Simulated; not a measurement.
# Al(111) / 3 × (3 Pd(111), 3 Al(111)) / Al(111): do interface resistances add?

Aim: resistance against the number of bilayers, first Al(111) / 3 × (3 Pd(111), 3 Al(111)) / Al(111).

Program: an electronic-structure code. Level of theory: plane-wave DFT, PBE, PAW files; ballistic transport by layer matching (Landauer), zero bias; PAW set soft_1. Results are calculated unless marked as measured.

## Step 1: The structure

The cell holds 24 atoms: 15 Al and 9 Pd. Cell: a = 2.862 Å, b = 2.862 Å, c = 53.720 Å, α = 90.0°, β = 90.0°, γ = 120.0°. It derives from Al and Pd. Regions: lead, 9 atoms (9 Al); films, 15 atoms (9 Pd and 6 Al). The structure is stacked along c, and the current runs across the ab planes.

## Step 2: With 3 films

The film is laid into the lead at the lead's in-plane lattice, and the cell closes on the lead's own image. The mesh across the current, 30×30, is finer than the density's, because channels open and close sharply across the zone. Energies from -1 to 1 eV in steps of 0.036 eV cover the slope of the Fermi function at 300 K, so the program can form a conductance.

input.yaml reads:

```yaml
crystal:
  lattice:
    - [2.862347037, 0.0, 0.0]
    - [-1.4311735185, 2.4788652485, 0.0]
    - [0.0, 0.0, 53.7197782093]
  atoms:
    - { symbol: Al, position: [0.0, 0.0, 0.021752664] }
    - { symbol: Al, position: [0.3333333333, 0.6666666667, 0.0652579919] }
    - { symbol: Al, position: [0.6666666667, 0.3333333333, 0.1087633199] }
    - { symbol: Al, position: [0.0, 0.0, 0.1522686479] }
    - { symbol: Pd, position: [0.3333333333, 0.6666666667, 0.1933224274] }
    - { symbol: Pd, position: [0.6666666667, 0.3333333333, 0.2319246586] }
    - { symbol: Pd, position: [0.0, 0.0, 0.2705268898] }
    - { symbol: Al, position: [0.3333333333, 0.6666666667, 0.3115806694] }
    - { symbol: Al, position: [0.6666666667, 0.3333333333, 0.3550859973] }
    - { symbol: Al, position: [0.0, 0.0, 0.3985913253] }
    - { symbol: Pd, position: [0.3333333333, 0.6666666667, 0.4396451048] }
    - { symbol: Pd, position: [0.6666666667, 0.3333333333, 0.478247336] }
    - { symbol: Pd, position: [0.0, 0.0, 0.5168495672] }
    - { symbol: Al, position: [0.3333333333, 0.6666666667, 0.5579033468] }
    - { symbol: Al, position: [0.6666666667, 0.3333333333, 0.6014086747] }
    - { symbol: Al, position: [0.0, 0.0, 0.6449140027] }
    - { symbol: Pd, position: [0.3333333333, 0.6666666667, 0.6859677823] }
    - { symbol: Pd, position: [0.6666666667, 0.3333333333, 0.7245700134] }
    - { symbol: Pd, position: [0.0, 0.0, 0.7631722446] }
    - { symbol: Al, position: [0.3333333333, 0.6666666667, 0.8042260242] }
    - { symbol: Al, position: [0.6666666667, 0.3333333333, 0.8477313521] }
    - { symbol: Al, position: [0.0, 0.0, 0.8912366801] }
    - { symbol: Al, position: [0.3333333333, 0.6666666667, 0.9347420081] }
    - { symbol: Al, position: [0.6666666667, 0.3333333333, 0.978247336] }
kpoints:
  mp_grid: { grid: [15, 15, 1] }
hamiltonian:
  xc: pbe
  pseudopotentials: { kind: paw, paw: { folder: soft_1 } }
scf:
  occupations: { method: fermi_dirac, width: 0.1 }
output:
  transmission: { leads: [[0, 1]], kmesh: [30, 30], e_range: [-1.0, 1.0], de: 0.036 }
  write_potential: true
  write_density: true
  volumetric_format: npy
  elf: true
```

Launch:

```sh
$ dft run input.yaml --threads 4 --pin off --max-ram 8192MiB --backend cpu --events-out ev --progress --plain --runs-dir out
```

Numbers of over 12 decimals in the logs are rounded to 6 here.

The program printed:

```text
Engine: dft, x86_64-unknown-linux-gnu
Pseudopotentials: kind: paw
Pseudopotential: Al, paw, valence charge 3, recommended cutoff 420 eV (normal), soft_1/Al.paw
Pseudopotential: Pd, paw, valence charge 18, recommended cutoff 420 eV (normal), soft_1/Pd.paw
Functional definition: PBE
  parameter kappa = 0.804
  parameter beta = 0.066725
  exchange = pbe_x(kappa = kappa, mu = beta*pi^2/3)
  correlation = pbe_c(beta = beta)
Crystal: 24 atoms, lattice volume = 381.162 Å³
Basis set: ecut = 420 eV, 7499 PW (Γ)
Bands: 128, of which v1, the nominal top of the filled ones, is band 104 counted from 1 (103 counted from 0)
Symmetry: 12 space group operations
Space group: P-3m1 (ITA 164), of the structure as read, at distance tolerance 7.3e-5 Å
k-points: 27 of 225
Non-local potential: Al, projectors of the file, l = 0: 2, l = 1: 2, l = 2: 1
Non-local potential: Pd, projectors of the file, l = 0: 2, l = 1: 2, l = 2: 2, l = 3: 1
PAW form: soft (Blöchl's): semilocal exchange-correlation on the pseudo side does not see the compensation charge
PAW one-centre angular grid: Al, 110 points (default); XC on 64 Gauss nodes
PAW one-centre angular grid: Pd, 590 points (default); XC on 64 Gauss nodes
Initial density: superposition of atomic densities (chi_scale 0.1, normalization cell, long waves of neutral atoms (reshape's long-wave potential 31.63 eV rms, cloud 2.60 Å wide))
Initial wavefunctions: pseudopotential atomic-orbital guess
Functional: x = pbe(κ = 0.804, μ = 0.219515), c = pbe(β = 0.066725)
SCF iter   1: F=—  HF=-70909.078182 eV  |F-HF|=—  |Δ(HF+E_count)|=         —  Δρ=3.21e-1  dr2=9.74e3  ethr=3.10e-3  ⟨swp⟩=6.7  Hψ=14859  notcnv=0  defer=8
preconditioner: auto → Kerker (q_TF=auto, 2.464 Å⁻¹)  [metal: Δε(μ)=0.003 eV  Ē_g=5.581 eV  σ=0.100 eV  W_gap=0.01  n_scr=42 (ndim 8)  ℏωp=22.1 eV  f_vac=0.000  D(μ)=19.70/eV (n_scr^D=226)]
SCF iter   2: F=—  HF=-70836.703953 eV  |F-HF|=—  |Δ(HF+E_count)|=    7.24e1  Δρ=1.11e-1  dr2=1.72e3  ethr=3.10e-3  ⟨swp⟩=4.6  Hψ=8763  notcnv=0  defer=36
SCF iter   3: F=—  HF=-70823.423547 eV  |F-HF|=—  |Δ(HF+E_count)|=    1.33e1  Δρ=2.48e-2  dr2=3.66e1  ethr=3.10e-3  ⟨swp⟩=4.4  Hψ=6955  notcnv=0  defer=67
SCF iter   4: F=—  HF=-70822.570458 eV  |F-HF|=—  |Δ(HF+E_count)|=   8.53e-1  Δρ=1.42e-2  dr2=1.43e1  ethr=3.10e-3  ⟨swp⟩=2.7  Hψ=6500  notcnv=0  defer=114
SCF iter   5: F=—  HF=-70822.431066 eV  |F-HF|=—  |Δ(HF+E_count)|=   1.39e-1  Δρ=2.11e-3  dr2=5.95e-1  ethr=3.10e-3  ⟨swp⟩=1.1  Hψ=3310  notcnv=0  defer=114
SCF iter   6: F=—  HF=-70822.420366 eV  |F-HF|=—  |Δ(HF+E_count)|=   1.07e-2  Δρ=9.01e-4  dr2=8.43e-3  ethr=2.88e-4  ⟨swp⟩=1.5  Hψ=3802  notcnv=0  defer=144
SCF iter   7: F=—  HF=-70822.419627 eV  |F-HF|=—  |Δ(HF+E_count)|=   7.39e-4  Δρ=2.64e-4  dr2=7.55e-4  ethr=4.07e-6  ⟨swp⟩=2.5  Hψ=4740  notcnv=0  defer=144
SCF iter   8: F=—  HF=-70822.419605 eV  |F-HF|=—  |Δ(HF+E_count)|=   2.28e-5  Δρ=6.35e-5  dr2=4.60e-5  ethr=3.65e-7  ⟨swp⟩=1.3  Hψ=3441  notcnv=0  defer=144
SCF iter   9: F=—  HF=-70822.419697 eV  |F-HF|=—  |Δ(HF+E_count)|=   9.21e-5  Δρ=1.25e-5  dr2=8.76e-6  ethr=2.22e-8  ⟨swp⟩=1.9  Hψ=4637  notcnv=0  defer=144
SCF iter  10: F=—  HF=-70822.419697 eV  |F-HF|=—  |Δ(HF+E_count)|=   2.87e-8  Δρ=2.91e-6  dr2=5.30e-7  ethr=4.23e-9  ⟨swp⟩=1.0  Hψ=3307  notcnv=0  defer=144
SCF iter  11: F=-70822.419696 eV  HF=-70822.419697 eV  |F-HF|=7.63e-8  |Δ(HF+E_count)|=   3.78e-9  Δρ=1.05e-6  dr2=7.74e-8  ethr=4.83e-11  ⟨swp⟩=12.3  Hψ=12214  notcnv=0
SCF 1 converged in 11 iterations: F = -70822.419696 eV  dr2 = 7.74e-8
  greatest PAW one-centre occupation: 0.999 electrons in one spin orbital (limit 2), on the Pd atom at site 11 (counted from 0), in its partial waves of l = 0
transmission: 686 of 6825 steps passed
transmission: 1365 of 6825 steps passed
[...]
transmission: 6825 of 6825 steps passed
SCF converged after 11 iterations
Free energy (F): -70822.419696 eV
Harris-Foulkes:  -70822.419697 eV  (|F-HF|=7.63e-8)
Internal energy: -70821.938772 eV  (E = F + TS)
E sigma→0 (E₀):  -70822.179234 eV
Entropy (-TS):   -0.480925 eV (-20.039 meV/atom)
Fermi energy:    12.011237 eV
--- Per-component energies (eV) ---
  E_band       = -2167.588276
  E_kinetic    = 4379.645942
  E_local      = -255961.159124  (includes V_loc(G=0)·N_el)
  E_nonlocal   = 3483.891209
  E_hartree    = 125920.207848
  E_xc         = -1814.102388
  E_vxc        = -2017.189091  (∫ρ·V_xc dr)
  E_paw        = -41339.304299  (= ΣΔE_a)
  E_vpaw       = -3893.355808  (= ΣTr[D̂ρ^β])
  E_aug_tail   = 0.002086  (compensation charges beyond the density's cutoff)
  E_ewald      = 94508.879954
  E_smearing   = -0.480925  (= −TS)
  E_closure    = 0.000000  (closes the sum)
  Σ components = -70822.419696   (vs F -70822.419696, Δ=0.00e0)
--- Band table (eV; the first three rows and the last of 27) ---
  k-point 0: bands = [... 100 lower, 11.5382, 11.6394, 11.6394, 11.6394, 11.6394, 11.6406, 11.6406, 12.1089, ... 20 higher]
  k-point 1: bands = [... 100 lower, 11.0838, 11.5763, 11.6516, 11.6516, 11.6528, 11.7129, 12.2717, 12.3304, ... 20 higher]
  k-point 2: bands = [... 100 lower, 11.2972, 11.6834, 11.6834, 11.6846, 11.7777, 12.0867, 12.7025, 13.0258, ... 20 higher]
  k-point 26: bands = [... 100 lower, 10.8993, 10.9141, 11.6775, 11.6878, 11.6972, 11.8626, 11.8626, 11.9281, ... 20 higher]
--- Transmission ---
  basis      : 61 plane waves across, 75 finite elements along
  points     : 91, standing for a mesh of 30 x 30
  filling    : by the input's occupations and mesh, since the crystals that have channels conduct as metals do. If one of these is a semiconductor, that mesh has misplaced its level
  energies   : 56 from -1.000000 to 0.980000 eV about the Fermi level, 0.036000 eV apart; the leads are filled to 0.000000 eV, and channels, transmission and decay are at 0.008000 eV
  crystal 0  : Al1, at the sites [0, 1], period 2.3371 Å, over 21.03 Å; its Hamiltonian steps by up to 7.9 meV
    offset         : up to 0.0000 Å between an atom of the period and one for which it stands
    filled         : 20.5 meV over the level at which it is neutral
    channels       : 1.354444e0 a spin
    conductance    : 1.4776e15 S/m² at 300 K; may be off by some 0.0 % by where its bands' edges are placed, 3.8 % from the k-mesh, 0.4 % from the distance to neutral
    slowest decay  : 0.0644 /Å at (0.3000, 0.3000)
  junction   : crystal 0 to crystal 0, -0.70 to 50.68 Å
    transmission   : 5.257169e-1 a spin
    conductance    : 5.8121e14 S/m² at 300 K (5.8126e14 on every other point, 5.8122e14 on every other energy)
    error estimate : 0.0 % from the energy spacing and 0.0 % from band edges of the leads and from resonances (wavevectors taken as independent; lower de), 5.1 % from the k-mesh, 5.6 % from the steps of its leads' Hamiltonians or their offsets (lay more layers), 1.0 % from the distance to neutral
    resistance     : 1.0438e-3 Ω µm² beyond half of each lead's own
```

Run time: 2.6 min. Hardware: 4 threads of AMD EPYC 7B13 (Zen 3), shared host; peak memory 1.7 GiB.

The column dr2 measures how far the density is from self-consistency, as an energy; F and HF (Harris–Foulkes) agree once it is small.

This step gave:

| Property | Result |
| --- | --- |
| free energy | -70822.4197 eV |
| energy at zero smearing | -70822.1792 eV |
| Fermi energy | 12.01 eV |
| cell area | 7.095 Å² |
| step of the lead's potential | 7.9 meV |
| ballistic conductance of the lead | 1.48e15 S/m² |
| estimated errors of the lead's conductance | 0, 3.8, 0.4 % (band edges, k-mesh, distance from neutral) |
| lead conductance per cell | 1.353 G₀ |
| conductance of the junction | 5.81e14 S/m² |
| junction conductance per cell | 0.5322 G₀ |
| estimated errors of the junction's conductance | 0, 0, 5.1, 5.6, 1 % (energy step, band edges, k-mesh, leads' steps, distance from neutral) |
| area resistance that the stack adds (contact term taken off, spin by spin) | 1.044 fΩ m² |

Per spin. The transmission, zone mean by energy, zero at the Fermi level:

```csv
energy (eV),"transmission, zone mean"
-1.000,0.523
-0.964,0.557
-0.928,0.457
-0.856,0.513
-0.784,0.401
-0.712,0.449
-0.676,0.390
-0.604,0.362
-0.532,0.382
-0.460,0.396
-0.388,0.389
-0.316,0.493
-0.244,0.550
-0.172,0.520
-0.136,0.559
-0.100,0.538
-0.064,0.581
-0.028,0.548
0.008,0.526
0.080,0.509
0.152,0.519
0.224,0.550
0.260,0.556
0.296,0.549
0.368,0.537
0.440,0.536
0.512,0.520
0.584,0.527
0.656,0.559
0.692,0.560
0.764,0.549
0.800,0.570
0.836,0.563
0.908,0.550
0.980,0.557
```

Per spin. The open channels, zone mean, lead by energy, zero at the Fermi level:

| energy (eV) | open channels, zone mean, lead |
| --- | --- |
| -1.000 | 1.25 |
| -0.892 | 1.27 |
| -0.820 | 1.27 |
| -0.712 | 1.27 |
| -0.640 | 1.28 |
| -0.532 | 1.25 |
| -0.424 | 1.25 |
| -0.352 | 1.25 |
| -0.244 | 1.30 |
| -0.136 | 1.29 |
| -0.064 | 1.34 |
| 0.008 | 1.35 |
| 0.044 | 1.36 |
| 0.116 | 1.39 |
| 0.224 | 1.44 |
| 0.332 | 1.46 |
| 0.404 | 1.44 |
| 0.512 | 1.47 |
| 0.620 | 1.51 |
| 0.692 | 1.47 |
| 0.800 | 1.52 |
| 0.872 | 1.52 |
| 0.980 | 1.55 |

Transmission over k1 and k2. At 0.0080 eV from the Fermi level.

log10 of the mean of each cell. Values, 12 rows by 16 columns:
```
-0.2 -0.6 -0.2 -0.5 -0.5 -0.4 -0.3 -0.3 -0.3 -0.6 -2.8 -2.2 -2.2 -1.9 -4.1 -1.7
-0.7 -0.2  0.0  0.0  0.0  0.0  0.0  0.0 -0.1 -0.2 -1.2 -2.2 -2.2 -4.4 -2.8 -2.0
-1.8 -0.2  0.0  0.0 -0.1 -0.1  0.0 -0.1 -0.1  0.0 -0.2 -0.9 -4.2 -2.2 -3.1 -2.3
-1.8 -0.2  0.0  0.0 -0.2 -0.1 -0.1 -0.1 -0.2 -0.1  0.0 -0.1 -0.5 -2.0 -3.1 -2.3
-0.6 -0.2  0.0  0.0 -0.1 -0.1 -0.2 -0.2 -0.2 -0.1 -0.1  0.0  0.0 -0.4 -0.6 -1.0
-0.2 -0.3  0.0 -0.1 -0.2 -0.1 -0.2 -0.3 -0.3 -0.2 -0.1 -0.2 -0.1  0.0 -0.2 -0.3
-0.3 -0.5 -0.1  0.0 -0.1 -0.1 -0.1 -0.2 -0.2 -0.2 -0.2 -0.1 -0.1  0.0  0.0 -0.4
-2.2 -2.4 -0.9 -0.4  0.0  0.0 -0.1 -0.1 -0.1 -0.1 -0.1 -0.1  0.0  0.0  0.0 -0.5
-2.6 -1.9 -2.1 -1.9 -1.0 -0.1  0.0 -0.1 -0.2 -0.1 -0.1 -0.2 -0.1  0.0  0.0 -0.9
-2.6 -1.9 -4.3 -4.0 -1.8 -0.8 -0.3  0.0 -0.1  0.0  0.0  0.0  0.0  0.0  0.0 -0.8
-1.0 -4.5 -2.4 -2.6 -2.2 -3.8 -0.6 -0.2 -0.1 -0.1 -0.1 -0.1 -0.1 -0.1 -0.1 -0.3
-0.2 -0.7 -2.2 -2.3 -2.2 -2.7 -1.3 -0.2 -0.2 -0.3 -0.8 -1.2 -0.9 -1.0 -0.5 -0.2
```
Columns: k1 (b1) from -0.5 to 0.467; rows upwards: k2 (b2) from -0.5 to 0.467.

Open channels over k1 and k2. At 0.0080 eV from the Fermi level.

Values, 12 rows by 16 columns, each cell a mean:
```
1.72 1.37 1.95 1.63 1.00 1.32 1.79 1.60 1.60 1.87 2.00 2.00 1.60 1.76 2.00 2.00
1.48 1.99 1.87 1.12 1.00 1.00 1.01 1.41 1.79 1.89 1.65 1.92 1.23 0.75 1.47 2.00
1.40 1.24 1.00 1.00 1.00 1.00 1.00 1.00 1.00 1.00 1.35 1.40 1.36 1.20 1.04 1.79
1.40 1.03 1.00 1.00 1.00 1.00 1.00 1.00 1.00 1.00 1.00 1.00 1.20 1.79 2.00 2.00
1.69 1.67 1.03 1.00 1.00 1.00 1.00 1.00 1.00 1.00 1.00 1.00 1.08 1.75 1.73 2.00
1.72 1.75 1.56 1.00 1.00 1.00 1.00 1.00 1.00 1.00 1.00 1.00 1.00 1.45 1.84 1.63
2.00 1.63 1.95 1.20 1.00 1.00 1.00 1.00 1.00 1.00 1.00 1.00 1.00 1.05 1.65 1.57
1.57 2.00 1.65 1.55 1.00 1.00 1.00 1.00 1.00 1.00 1.00 1.00 1.00 1.00 1.04 1.81
1.59 1.91 1.80 1.69 1.00 1.00 1.00 1.00 1.00 1.00 1.00 1.00 1.00 1.00 1.00 1.00
1.59 1.43 0.81 0.92 1.69 1.59 1.56 1.40 1.00 1.00 1.00 1.00 1.00 1.05 1.43 1.80
1.79 2.00 1.52 0.99 1.79 1.95 1.81 1.71 1.89 1.47 1.13 1.00 1.04 1.73 1.99 1.59
2.00 2.00 1.65 1.71 1.57 1.73 1.84 1.89 1.71 1.76 1.59 1.29 1.20 1.73 1.59 1.61
```
Columns: k1 (b1) from -0.5 to 0.467; rows upwards: k2 (b2) from -0.5 to 0.467.

Valence density in the ca plane at fractional y = 0.000, with atoms of Al and Pd within 0.2 Å of it. It is the smooth field of the valence electrons, not physical close to the nuclei.

Values in e/Å³, 5 rows by 16 columns, each cell a mean:
```
 0  0  0  0  0  0  0  0  0  0  0  0  1  9  1  0
 0  0  0  0  0  0  0  0  0  1  0  1  0  1  0  0
 0  0  0  0  0  0  0  0  0  1  0  1  0  0  0  0
 0  0  0  0  0  0  0  0  0  0  0  0  1  2  0  0
 0  0  0  0  0  0  0  0  0  0  0  0  2 12  1  0
```
Columns run along c (16.0 Å, from fractional 0.02 to 0.32 of the cell), rows up along a (2.9 Å). Atoms in or near the plane, at fractional coordinates: Al at (0.15, 0.00), Pd at (0.27, 0.00).

Electrostatic potential energy in the ca plane at fractional y = 0.000, with atoms of Al and Pd within 0.2 Å of it. With pseudopotentials it is smooth inside the atoms' cores, unlike the true potential.

Values in eV, 5 rows by 16 columns, each cell a mean:
```
  2  11  11  13  12  12   1   2  12  13  15  13  -1 -28   2  11
  5  10   4  11   4   9   7   5  10   4  11   3  10   0  11   4
 11   9  -1   9   0   7  11  11   8  -5   8  -5  12  12  12  -1
  1  11   7  12   7  10   3   1  11   8  12   8   7 -13   9   7
  4  11  12  14  12  12   3   5  11  14  15  14  -4 -28   0  12
```
Columns run along c (16.0 Å, from fractional 0.02 to 0.32 of the cell; values clipped at the 3rd and 97th percentile), rows up along a (2.9 Å). Atoms in or near the plane, at fractional coordinates: Al at (0.15, 0.00), Pd at (0.27, 0.00).

ELF in the ca plane at fractional y = 0.000, with atoms of Al and Pd within 0.2 Å of it. It is the smooth field of the valence electrons, not physical close to the nuclei.

Values, 5 rows by 16 columns, each cell a mean:
```
0.27 0.59 0.55 0.31 0.51 0.59 0.35 0.24 0.36 0.19 0.17 0.19 0.29 0.36 0.34 0.54
0.56 0.53 0.59 0.52 0.59 0.55 0.55 0.50 0.28 0.28 0.20 0.29 0.21 0.30 0.33 0.55
0.56 0.49 0.54 0.61 0.56 0.50 0.54 0.50 0.28 0.35 0.23 0.36 0.20 0.20 0.34 0.48
0.48 0.56 0.60 0.45 0.58 0.57 0.51 0.43 0.29 0.23 0.19 0.24 0.23 0.38 0.33 0.57
0.28 0.60 0.53 0.27 0.48 0.60 0.31 0.26 0.38 0.19 0.16 0.20 0.30 0.30 0.34 0.52
```
Columns run along c (16.0 Å, from fractional 0.02 to 0.32 of the cell), rows up along a (2.9 Å). Atoms in or near the plane, at fractional coordinates: Al at (0.15, 0.00), Pd at (0.27, 0.00).

The lead's potential steps by 7.9 meV from period to period, small in itself. The program estimates the junction's conductance to 5.1 % from the k-mesh, 1 % from the leads' distance from neutral and 5.6 % from their steps.

By hand: 1/G − 1/G_lead = 1/0.5812 − 1/1.478 = 1.04 fΩ m² with G in 10¹⁵ S/m².

[end of part 1 of 2]

[Logs are printed without paths, hosts, clocks, repeated set-up lines and the standing remarks that a program may print on its own settings, such as how far it seeks lower states.]

[Hosts, paths, dates, database ids (printed as entryN), source tags and the programs' standing remarks are cut or masked in the printed files.]
